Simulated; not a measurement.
# Calculated records

```json
{"subject": "Simulated STM of NCCN on Mg(0001), hcp site", "lattice_ang": [[9.63, 0.0, 0.0], [4.815, 8.3398, 0.0], [0.0, 0.0, 25.113]], "atoms": [["Mg", 0.0, 0.0, 0.3385], ["Mg", 1.0, 0.3333, 0.3385], ["Mg", 0.0, 0.6667, 0.3385], ["Mg", 0.3333, 0.0, 0.3385], ["Mg", 0.3333, 0.3333, 0.3385], ["Mg", 0.3333, 0.6667, 0.3385], ["Mg", 0.6667, 0.0, 0.3385], ["Mg", 0.6667, 0.3333, 0.3385], ["Mg", 0.6667, 0.6667, 0.3385], ["Mg", 0.2226, 0.2226, 0.4388], ["Mg", 0.2229, 0.5508, 0.4431], ["Mg", 0.2199, 0.8887, 0.441], ["Mg", 0.5508, 0.2229, 0.4431], ["Mg", 0.5561, 0.5561, 0.4413], ["Mg", 0.5578, 0.8889, 0.4409], ["Mg", 0.8887, 0.2199, 0.441], ["Mg", 0.8889, 0.5578, 0.4409], ["Mg", 0.8921, 0.8921, 0.4425], ["Mg", 0.0109, 0.0109, 0.553], ["Mg", 0.9843, 0.3442, 0.5391], ["Mg", 0.9986, 0.6749, 0.544], ["Mg", 0.3442, 0.9843, 0.5391], ["Mg", 0.3318, 0.3318, 0.5512], ["Mg", 0.3344, 0.6612, 0.5431], ["Mg", 0.6749, 0.9986, 0.544], ["Mg", 0.6612, 0.3344, 0.5431], ["Mg", 0.6669, 0.6669, 0.545], ["N", 0.3268, 0.3268, 0.6469], ["C", 0.259, 0.259, 0.6311], ["C", 0.2016, 0.2016, 0.5902], ["N", 0.1221, 0.1221, 0.5846]], "method": "plane-wave DFT, PBE-D3(BJ), built-in PAW; Tersoff-Hamann images (and 3 further levels or steps)", "program": "unnamed code", "settings_of_one_run": "cutoff 420 eV, 6×6×1 k-mesh, Fermi-Dirac occupations, smearing width 0.05 eV, surface NCCN on Mg(0001), hcp site, biases (-0.2, -0.7, -1.5, 0.2, 0.7, 1.5) V, heights (3, 4.5) Å, PAW set soft 2", "cost": "6 runs, 44 min in all on 4 threads of Arm Neoverse V1, shared host (the runs of this entry)", "notes": "The program’s warnings: xc potential rough in thin density. The in-plane cell was held at the value typed in, not relaxed.", "results": {"work_function": "4.50 eV", "filled_states_sample_bias_minus_0p2_v_setpoint_the_mean_density_at_3_a": "corrugation 0.95 Å, highest over N", "filled_states_sample_bias_minus_0p2_v_setpoint_the_mean_density_at_4p5_a": "corrugation 0.64 Å, highest over N", "filled_states_sample_bias_minus_0p7_v_setpoint_the_mean_density_at_3_a": "corrugation 0.86 Å, highest over N", "filled_states_sample_bias_minus_0p7_v_setpoint_the_mean_density_at_4p5_a": "corrugation 0.51 Å, highest over N", "filled_states_sample_bias_minus_1p5_v_setpoint_the_mean_density_at_3_a": "corrugation 1.0 Å, highest over N", "filled_states_sample_bias_minus_1p5_v_setpoint_the_mean_density_at_4p5_a": "corrugation 0.65 Å, highest over N", "empty_states_sample_bias_plus_0p2_v_setpoint_the_mean_density_at_3_a": "corrugation 0.81 Å, highest 1.1 Å off the nearest upper atom (N)", "empty_states_sample_bias_plus_0p2_v_setpoint_the_mean_density_at_4p5_a": "corrugation 0.53 Å, highest 1.2 Å off the nearest upper atom (N)", "empty_states_sample_bias_plus_0p7_v_setpoint_the_mean_density_at_3_a": "corrugation 0.66 Å, highest 0.9 Å off the nearest upper atom (N)", "empty_states_sample_bias_plus_0p7_v_setpoint_the_mean_density_at_4p5_a": "corrugation 0.35 Å, highest 1.4 Å off the nearest upper atom (N)", "empty_states_sample_bias_plus_1p5_v_setpoint_the_mean_density_at_3_a": "corrugation 0.70 Å, highest over C", "empty_states_sample_bias_plus_1p5_v_setpoint_the_mean_density_at_4p5_a": "corrugation 0.53 Å, highest 0.7 Å off the nearest upper atom (C)"}}
```

[Logs are printed without paths, hosts, clocks, repeated set-up lines and the standing remarks that a program may print on its own settings, such as how far it seeks lower states.]

[Hosts, paths, dates, database ids (printed as entryN), source tags and the programs' standing remarks are cut or masked in the printed files.]
